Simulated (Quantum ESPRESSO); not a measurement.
# Wannier-interpolated electron–phonon scattering in Ir (Fm-3m), part 2 of 4

Wanted: λ, Tc and ρ(T) of Ir (Fm-3m) from Quantum ESPRESSO and EPW.

Quantum ESPRESSO 7.5; DFT LDA, scalar-relativistic, plane waves, PseudoDojo 0.4.1 norm-conserving pseudopotentials.

So far. Step 2 (Relaxation): The volume ends at 13.75 Å³ an atom, -2.2 % from the start. Step 3 (Ground state): The Fermi level lies at 26.41 eV and the pressure is -0.21 GPa.

### Step 4. Phonons on the coarse mesh

ph.x gives the dynamical matrices and the changes of the potential on a coarse q mesh, which EPW interpolates.

Contents of ph.in:

```
phonons
 &inputph
    prefix='x',
    outdir='./tmp',
    tr2_ph=1.0d-14,
    fildyn='x.dyn',
    fildvscf='dvscf',
    ldisp=.true.,
    nq1=6,
    nq2=6,
    nq3=6,
    alpha_mix(1)=0.5,
    amass(1)=192.217,
 /
```

Command:

```bash
> OMP_NUM_THREADS=1 mpirun -n 16 ph.x -nk 16 -in ph.in > ph.out
```

The log of the run:

```text
[banner, memory and clock lines left out]
Program PHONON v.7.5

     ./tmp/x.save/

     IMPORTANT: XC functional enforced from input :
     Exchange-correlation= PW
                           (   1   4   0   0   0   0   0)
     Any further DFT definition will be discarded
     Please, verify this is what you really want

     G-vector sticks info

     Reading collected, re-writing distributed wavefunctions in ./tmp/

     Dynamical matrices for ( 6, 6, 6)  uniform grid of q-points
     (  16 q-points):
       N         xq(1)         xq(2)         xq(3)
       1   0.000000000   0.000000000   0.000000000
       2   0.117851130   0.117851130  -0.117851130
       3   0.235702260   0.235702260  -0.235702260
       4  -0.353553391  -0.353553391   0.353553391
       5   0.235702260   0.000000000  -0.000000000
       6   0.353553391   0.117851130  -0.117851130
       7  -0.235702260  -0.471404521   0.471404521
       8  -0.117851130  -0.353553391   0.353553391
       9   0.000000000  -0.235702260   0.235702260
      10   0.471404521   0.000000000  -0.000000000
      11  -0.117851130  -0.589255651   0.589255651
      12  -0.000000000  -0.471404521   0.471404521
      13  -0.707106781   0.000000000   0.000000000
      14  -0.235702260  -0.471404521   0.707106781
      15  -0.117851130  -0.353553391   0.589255651
      16  -0.707106781   0.235702260   0.000000000

     Number and degeneracy of irreps per q-point
       N         xq(1)         xq(2)         xq(3)   N irreps
       1   0.000000000   0.000000000   0.000000000       1
        3
       2   0.117851130   0.117851130  -0.117851130       2
        1   2
       3   0.235702260   0.235702260  -0.235702260       2
        1   2
       4  -0.353553391  -0.353553391   0.353553391       2
        1   2
       5   0.235702260   0.000000000  -0.000000000       2
        1   2
       6   0.353553391   0.117851130  -0.117851130       3
     No degeneracy
       7  -0.235702260  -0.471404521   0.471404521       3
     No degeneracy
       8  -0.117851130  -0.353553391   0.353553391       3
     No degeneracy
       9   0.000000000  -0.235702260   0.235702260       3
     No degeneracy
      10   0.471404521   0.000000000  -0.000000000       2
        1   2
      11  -0.117851130  -0.589255651   0.589255651       3
     No degeneracy
      12  -0.000000000  -0.471404521   0.471404521       3
     No degeneracy
      13  -0.707106781   0.000000000   0.000000000       2
        1   2
      14  -0.235702260  -0.471404521   0.707106781       3
     No degeneracy
      15  -0.117851130  -0.353553391   0.589255651       3
     No degeneracy
      16  -0.707106781   0.235702260   0.000000000       3
     No degeneracy

     Saving dvscf to file. Distribute only q points, not irreducible representations.

     Calculation of q =    0.0000000   0.0000000   0.0000000

     phonons

     bravais-lattice index     =            0
     lattice parameter (alat)  =       5.0816  a.u.
     unit-cell volume          =      92.7861 (a.u.)^3
     number of atoms/cell      =            1
     number of atomic types    =            1
     kinetic-energy cut-off    =      56.0000  Ry
     charge density cut-off    =     224.0000  Ry
     convergence threshold     =      1.0E-14
     beta                      =       0.5000
     number of iterations used =            4
     Exchange-correlation= PW
                           (   1   4   0   0   0   0   0)

     celldm(1)=    5.08159  celldm(2)=    0.00000  celldm(3)=    0.00000
     celldm(4)=    0.00000  celldm(5)=    0.00000  celldm(6)=    0.00000

     crystal axes: (cart. coord. in units of alat)
               a(1) = (  0.0000  0.7071  0.7071 )
               a(2) = (  0.7071  0.0000  0.7071 )
               a(3) = (  0.7071  0.7071  0.0000 )

     reciprocal axes: (cart. coord. in units 2 pi/alat)
               b(1) = ( -0.7071  0.7071  0.7071 )
               b(2) = (  0.7071 -0.7071  0.7071 )
               b(3) = (  0.7071  0.7071 -0.7071 )

     Atoms inside the unit cell:

     Cartesian axes

     site n.  atom      mass           positions (alat units)
        1  Ir    192.2170   tau(    1) = (    0.00000    0.00000    0.00000  )

     Computing dynamical matrix for
                    q = (   0.0000000   0.0000000   0.0000000 )

     49 Sym.Ops. (with q -> -q+G )

     G cutoff =  146.5166  (   5209 G-vectors)     FFT grid: ( 25, 25, 25)

     number of k points=    72  Marzari-Vanderbilt smearing, width (Ry)=  0.0200

     PseudoPot. # 1 for Ir read from file:
     ./pseudo/Ir.upf
     Pseudo is Norm-conserving + core correction, Zval = 17.0
     Using radial grid of 1296 points,  8 beta functions with:
                l(1) =   0
                l(2) =   0
                l(3) =   1
                l(4) =   1
                l(5) =   2
                l(6) =   2
                l(7) =   3
                l(8) =   3

     Mode symmetry, O_h (m-3m)  point group:

     Atomic displacements:
     There are    1 irreducible representations

     Representation     1      3 modes -  To be done

     Alpha used in Ewald sum =   2.2000

     Representation #   1 modes #   1   2   3

     Self-consistent Calculation

     Pert. #  1: Fermi energy shift (Ry) =    -5.5145E-25     4.3101E-38
     Pert. #  2: Fermi energy shift (Ry) =    -2.4126E-25     7.8366E-38
     Pert. #  3: Fermi energy shift (Ry) =    -3.4466E-26    -1.8808E-37

      thresh= 1.000E-02 alpha_mix =  0.500 |ddv_scf|^2 =  1.621E-05

     Pert. #  1: Fermi energy shift (Ry) =     6.4623E-25     1.2245E-39
     Pert. #  2: Fermi energy shift (Ry) =    -2.7573E-25     3.1836E-39
     Pert. #  3: Fermi energy shift (Ry) =     5.1699E-26     3.1836E-39

      thresh= 4.026E-04 alpha_mix =  0.500 |ddv_scf|^2 =  4.314E-07

     Pert. #  1: Fermi energy shift (Ry) =     5.1699E-26    -1.9592E-39
     Pert. #  2: Fermi energy shift (Ry) =     1.3786E-25    -1.1020E-39
     Pert. #  3: Fermi energy shift (Ry) =     4.8252E-25    -8.5713E-40

      thresh= 6.568E-05 alpha_mix =  0.500 |ddv_scf|^2 =  5.769E-09

     Pert. #  1: Fermi energy shift (Ry) =    -1.7233E-25    -3.0612E-41
     Pert. #  2: Fermi energy shift (Ry) =     2.7573E-25     4.2857E-40
     Pert. #  3: Fermi energy shift (Ry) =     1.7233E-25     2.7551E-40

      thresh= 7.596E-06 alpha_mix =  0.500 |ddv_scf|^2 =  3.925E-11

     Pert. #  1: Fermi energy shift (Ry) =     2.7573E-25     2.7742E-41
     Pert. #  2: Fermi energy shift (Ry) =     0.0000E+00    -2.6785E-41
     Pert. #  3: Fermi energy shift (Ry) =    -1.7233E-26    -6.6963E-42

      thresh= 6.265E-07 alpha_mix =  0.500 |ddv_scf|^2 =  1.114E-12

     Pert. #  1: Fermi energy shift (Ry) =    -1.0340E-25     7.1746E-43
[...]
End of self-consistent calculation

     Convergence has been achieved

     Representation #   3 mode #   3

     Self-consistent Calculation

[...]
End of self-consistent calculation

     Convergence has been achieved

     Number of q in the star =   24
     List of q in the star:
[...]
Diagonalizing the dynamical matrix

     q = (   -0.117851130  -0.353553391   0.589255651 )

 **************************************************************************
     freq (    1) =       4.977270 [THz] =     166.023852 [cm-1]
     freq (    2) =       5.087508 [THz] =     169.701015 [cm-1]
     freq (    3) =       5.689016 [THz] =     189.765163 [cm-1]
 **************************************************************************

     Mode symmetry, C_2  (2)    point group:

     freq (   1-   1) =        166.0  [cm-1]   --> B
     freq (   2-   2) =        169.7  [cm-1]   --> A
     freq (   3-   3) =        189.8  [cm-1]   --> B

     Calculation of q =   -0.7071068   0.2357023   0.0000000

     G-vector sticks info

     Title:
     phonons

     bravais-lattice index     =            0
     lattice parameter (alat)  =       5.0816  a.u.
     unit-cell volume          =      92.7861 (a.u.)^3
     number of atoms/cell      =            1
     number of atomic types    =            1
     number of electrons       =        17.00
     number of Kohn-Sham states=           13
     kinetic-energy cutoff     =      56.0000  Ry
     charge density cutoff     =     224.0000  Ry
     Exchange-correlation= PW
                           (   1   4   0   0   0   0   0)

     celldm(1)=   5.081587  celldm(2)=   0.000000  celldm(3)=   0.000000
     celldm(4)=   0.000000  celldm(5)=   0.000000  celldm(6)=   0.000000

     crystal axes: (cart. coord. in units of alat)
               a(1) = (   0.000000   0.707107   0.707107 )
               a(2) = (   0.707107   0.000000   0.707107 )
               a(3) = (   0.707107   0.707107   0.000000 )

     reciprocal axes: (cart. coord. in units 2 pi/alat)
               b(1) = ( -0.707107  0.707107  0.707107 )
               b(2) = (  0.707107 -0.707107  0.707107 )
               b(3) = (  0.707107  0.707107 -0.707107 )

     PseudoPot. # 1 for Ir read from file:
     ./pseudo/Ir.upf
     Pseudo is Norm-conserving + core correction, Zval = 17.0
     Using radial grid of 1296 points,  8 beta functions with:
[...]
atomic species   valence    mass     pseudopotential
     Ir               17.00   192.21700     Ir( 1.00)

     48 Sym. Ops., with inversion, found

   Cartesian axes

     site n.     atom                  positions (alat units)
         1        Ir     tau(   1) = (   0.0000000   0.0000000   0.0000000  )

     number of k points=  1020  Marzari-Vanderbilt smearing, width (Ry)=  0.0200

     Number of k-points >= 100: set verbosity='high' to print them.

     Dense  grid:     5209 G-vectors     FFT dimensions: (  25,  25,  25)

     The potential is recalculated from file :
     ./tmp/_ph0/x.q_16/x.save/charge-density

     Starting wfcs are   10 atomic +    3 random wfcs

     Band Structure Calculation
     Davidson diagonalization with overlap

     ethr =  5.88E-11,  avg # of iterations = 12.8

     End of band structure calculation

     Number of k-points >= 100: set verbosity='high' to print the bands.

     the Fermi energy is    26.4063 ev

     Writing config to output data dir ./tmp/_ph0/x.q_16/x.save/ :
     XML data file

     phonons

     bravais-lattice index     =            0
     lattice parameter (alat)  =       5.0816  a.u.
     unit-cell volume          =      92.7861 (a.u.)^3
     number of atoms/cell      =            1
     number of atomic types    =            1
     kinetic-energy cut-off    =      56.0000  Ry
     charge density cut-off    =     224.0000  Ry
     convergence threshold     =      1.0E-14
     beta                      =       0.5000
     number of iterations used =            4
     Exchange-correlation= PW
                           (   1   4   0   0   0   0   0)

     celldm(1)=    5.08159  celldm(2)=    0.00000  celldm(3)=    0.00000
     celldm(4)=    0.00000  celldm(5)=    0.00000  celldm(6)=    0.00000

     crystal axes: (cart. coord. in units of alat)
               a(1) = (  0.0000  0.7071  0.7071 )
               a(2) = (  0.7071  0.0000  0.7071 )
               a(3) = (  0.7071  0.7071  0.0000 )

     reciprocal axes: (cart. coord. in units 2 pi/alat)
               b(1) = ( -0.7071  0.7071  0.7071 )
               b(2) = (  0.7071 -0.7071  0.7071 )
               b(3) = (  0.7071  0.7071 -0.7071 )

     Atoms inside the unit cell:

     Cartesian axes

     site n.  atom      mass           positions (alat units)
        1  Ir    192.2170   tau(    1) = (    0.00000    0.00000    0.00000  )

     Computing dynamical matrix for
                    q = (  -0.7071068   0.2357023   0.0000000 )

      4 Sym.Ops. (no q -> -q+G )

     G cutoff =  146.5166  (   5209 G-vectors)     FFT grid: ( 25, 25, 25)

     number of k points=  1020  Marzari-Vanderbilt smearing, width (Ry)=  0.0200

     PseudoPot. # 1 for Ir read from file:
     ./pseudo/Ir.upf
     Pseudo is Norm-conserving + core correction, Zval = 17.0
     Using radial grid of 1296 points,  8 beta functions with:
                l(1) =   0
                l(2) =   0
                l(3) =   1
                l(4) =   1
                l(5) =   2
                l(6) =   2
                l(7) =   3
                l(8) =   3

     Mode symmetry, C_2v (mm2)  point group:

     Atomic displacements:
     There are    3 irreducible representations

     Representation     1      1 modes -  To be done

     Representation     2      1 modes -  To be done

     Representation     3      1 modes -  To be done

     Alpha used in Ewald sum =   2.2000

     Representation #   1 mode #   1

     Self-consistent Calculation

[...]
End of self-consistent calculation

     Convergence has been achieved

     Representation #   2 mode #   2

     Self-consistent Calculation

[...]
End of self-consistent calculation

     Convergence has been achieved

     Representation #   3 mode #   3

     Self-consistent Calculation

      thresh= 1.000E-02 alpha_mix =  0.500 |ddv_scf|^2 =  7.841E-04

      thresh= 2.800E-03 alpha_mix =  0.500 |ddv_scf|^2 =  1.752E-05

      thresh= 4.186E-04 alpha_mix =  0.500 |ddv_scf|^2 =  1.832E-07

      thresh= 4.281E-05 alpha_mix =  0.500 |ddv_scf|^2 =  1.067E-08

      thresh= 1.033E-05 alpha_mix =  0.500 |ddv_scf|^2 =  2.433E-11

      thresh= 4.933E-07 alpha_mix =  0.500 |ddv_scf|^2 =  1.812E-12

      thresh= 1.346E-07 alpha_mix =  0.500 |ddv_scf|^2 =  2.189E-14

      thresh= 1.480E-08 alpha_mix =  0.500 |ddv_scf|^2 =  3.557E-16

     End of self-consistent calculation

     Convergence has been achieved

     Number of q in the star =   12
     List of q in the star:
[...]
5  -0.000000000  -0.235702260  -0.707106781
          6   0.235702260  -0.000000000  -0.707106781
          7  -0.235702260  -0.000000000   0.707106781
          8   0.000000000  -0.707106781  -0.235702260
          9  -0.000000000  -0.707106781   0.235702260
         10   0.235702260   0.707106781  -0.000000000
         11  -0.235702260   0.707106781   0.000000000
         12   0.000000000   0.235702260   0.707106781

     Diagonalizing the dynamical matrix

     q = (   -0.707106781   0.235702260   0.000000000 )

 **************************************************************************
     freq (    1) =       5.134306 [THz] =     171.262007 [cm-1]
     freq (    2) =       5.291737 [THz] =     176.513338 [cm-1]
     freq (    3) =       5.880962 [THz] =     196.167766 [cm-1]
 **************************************************************************

     Mode symmetry, C_2v (mm2)  point group:

     freq (   1-   1) =        171.3  [cm-1]   --> A_1  D_1  S_1
     freq (   2-   2) =        176.5  [cm-1]   --> B_2  D_4  S_4
     freq (   3-   3) =        196.2  [cm-1]   --> B_1  D_3  S_3
```

The job ended after 10 min (16 MPI ranks of Arm Neoverse V1, shared host; 2.7 h of CPU time).

Numbers from this step:

```yaml
lowest_frequency_off_the_zone_centre: 74.10 cm⁻¹
largest_magnitude_of_the_acoustic_modes_at_the_zone_centre_before_the_sum_rule: 1.053 cm⁻¹
```

Frequencies at the irreducible wavevectors:

```csv
q1,q2,q3,star,mode 1 (cm⁻¹),mode 2 (cm⁻¹),mode 3 (cm⁻¹)
0,0,0,1,1.1,1.1,1.1
0,0,0.1667,8,74.1,74.1,137.6
0,0,0.3333,8,108.3,108.3,202.7
0,0,-0.5,4,125.6,125.6,213.1
0,0.1667,0.1667,6,95,95,146.9
0,0.1667,0.3333,24,123.8,145.5,189.4
0,0.1667,-0.5,24,138.9,153.7,205.4
0,0.1667,-0.3333,24,129.7,152.2,202.3
0,0.1667,-0.1667,12,114.9,132,175.6
0,0.3333,0.3333,6,142.1,142.1,204.2
0,0.3333,-0.5,24,149.4,172.6,203
0,0.3333,-0.3333,12,134.4,171.9,184.6
0,-0.5,-0.5,3,157.2,157.2,213.1
0.1667,0.3333,-0.5,24,161.4,163.7,197.2
0.1667,0.3333,-0.3333,24,166,169.7,189.8
0.1667,-0.5,-0.3333,12,171.3,176.5,196.2
```

The lowest mode off the zone centre lies at 74.1 cm⁻¹ and the highest of all solved modes at 213 cm⁻¹, so the solved wavevectors are stable. The acoustic modes at the centre lie within 1.1 cm⁻¹ of zero before the sum rule is imposed.

### Step 5. Bands for the check

Bands on a path serve later as the test of the Wannier interpolation; inside the frozen window, points that lie on the coarse mesh match by construction, and those between them test it.

Contents of bands.in:

```
 &control
    calculation='bands',
    prefix='x',
    outdir='./tmp',
    pseudo_dir='./pseudo',
    verbosity='high',
 /
 &system
    ibrav=0,
    nat=1,
    ntyp=1,
    ecutwfc=56.0,
    occupations='smearing',
    smearing='mv',
    degauss=0.02,
    nbnd=31,
 /
 &electrons
    conv_thr=1.0d-10,
 /
ATOMIC_SPECIES
 Ir    192.2170  Ir.upf
CELL_PARAMETERS angstrom
     0.000000000    1.901452400    1.901452400
     1.901452400    0.000000000    1.901452400
     1.901452400    1.901452400    0.000000000
ATOMIC_POSITIONS crystal
 Ir     0.000000000   0.000000000   0.000000000
K_POINTS crystal
45
 0.37500000 0.37500000 0.75000000 0.02222222
 0.35000000 0.35000000 0.70000000 0.02222222
 0.32500000 0.32500000 0.65000000 0.02222222
 0.30000000 0.30000000 0.60000000 0.02222222
[the list of k-points goes on]
```

Command:

```bash
> OMP_NUM_THREADS=1 mpirun -n 16 pw.x -nk 16 -in bands.in > bands.out
```

The log of the run:

```text
[banner, memory and clock lines left out]
[...]
number of Kohn-Sham states=           31
```

The job ended after 1.5 s (16 MPI ranks).

### Step 6. States on the coarse mesh

Wannier functions need the states on a full uniform k mesh, and the couplings need it to be a multiple of the q mesh.

Contents of nscf.in:

```
 &control
    calculation='nscf',
    prefix='x',
    outdir='./tmp',
    pseudo_dir='./pseudo',
    verbosity='high',
 /
 &system
    ibrav=0,
    nat=1,
    ntyp=1,
    ecutwfc=56.0,
    occupations='smearing',
    smearing='mv',
    degauss=0.02,
    nbnd=31,
 /
 &electrons
    conv_thr=1.0d-11,
 /
ATOMIC_SPECIES
 Ir    192.2170  Ir.upf
CELL_PARAMETERS angstrom
     0.000000000    1.901452400    1.901452400
     1.901452400    0.000000000    1.901452400
     1.901452400    1.901452400    0.000000000
ATOMIC_POSITIONS crystal
 Ir     0.000000000   0.000000000   0.000000000
K_POINTS crystal
1728
 0.00000000 0.00000000 0.00000000 0.00057870
 0.00000000 0.00000000 0.08333333 0.00057870
 0.00000000 0.00000000 0.16666667 0.00057870
 0.00000000 0.00000000 0.25000000 0.00057870
[the list of k-points goes on]
```

Command:

```bash
> OMP_NUM_THREADS=1 mpirun -n 16 pw.x -nk 16 -in nscf.in > nscf.out
```

The log of the run:

```text
[banner, memory and clock lines left out]
[...]
number of Kohn-Sham states=           31
     the Fermi energy is    26.4063 ev
```

Elapsed: 31 s, on 16 MPI ranks.

[end of part 2 of 4]

[The logs of pw.x and epw.x are selected lines.]

[Logs are printed without paths, hosts, clocks, repeated set-up lines and the standing remarks that a program may print on its own settings, such as how far it seeks lower states.]

[Hosts, paths, dates, database ids (printed as entryN), source tags and the programs' standing remarks are cut or masked in the printed files.]
